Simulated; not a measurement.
Computed results, one entry a study.

vacancy in Cu(100), 2x2: scattering by a point defect. The cell holds 55 atoms: 55 Cu. Its edges and angles: a = 5.112 Å, b = 5.112 Å, c = 25.305 Å, α = 90.0°, β = 90.0°, γ = 90.0°. It derives from Cu. Regions: lead, 32 atoms (32 Cu); scattering region, 23 atoms (23 Cu). The structure is stacked along c, and the current runs across the ab planes. The calculation used plane-wave DFT, PBE, PAW files; relaxation with the lead's layers held; PAW set soft_1 (and 2 further levels or steps), with cutoff 420 eV, 4×4×1 k-mesh, Fermi-Dirac occupations, smearing width 0.1 eV, face Cu(100), defect vacancy, site vacancy, lateral cell 2x2, PAW set soft 1 in one of its runs. The share of channels that pass, rigid is 0.886 and the area resistance, rigid is 0.119 fΩ m². The resistivity per at.% from the area resistance, times 3/4, rigid is 1.98 µΩ cm, the share of channels that pass, relaxed is 0.892 and the area resistance, relaxed is 0.112 fΩ m². The resistivity per at.% from the area resistance, times 3/4, relaxed is 1.86 µΩ cm. It took 3 runs, 19 min in all on 4 threads of Arm Neoverse V1, shared host (the runs of this entry). The plane of defects adds 0.11 fΩ m². Scaled to one atomic per cent that is 2.5 µΩ cm as it stands and 1.9 with the factor 3/4 for isotropic scattering on a spherical Fermi surface. These are rough estimates of the dilute value, not bounds. One vacancy in each 2x2 cell reflects 11 % of the lead's channels. This run has no spin polarisation although its electron count is odd. The program's warnings: symmetry narrowed by constraints.

[Hosts, paths, dates, database ids (printed as entryN), source tags and the programs' standing remarks are cut or masked in the printed files.]
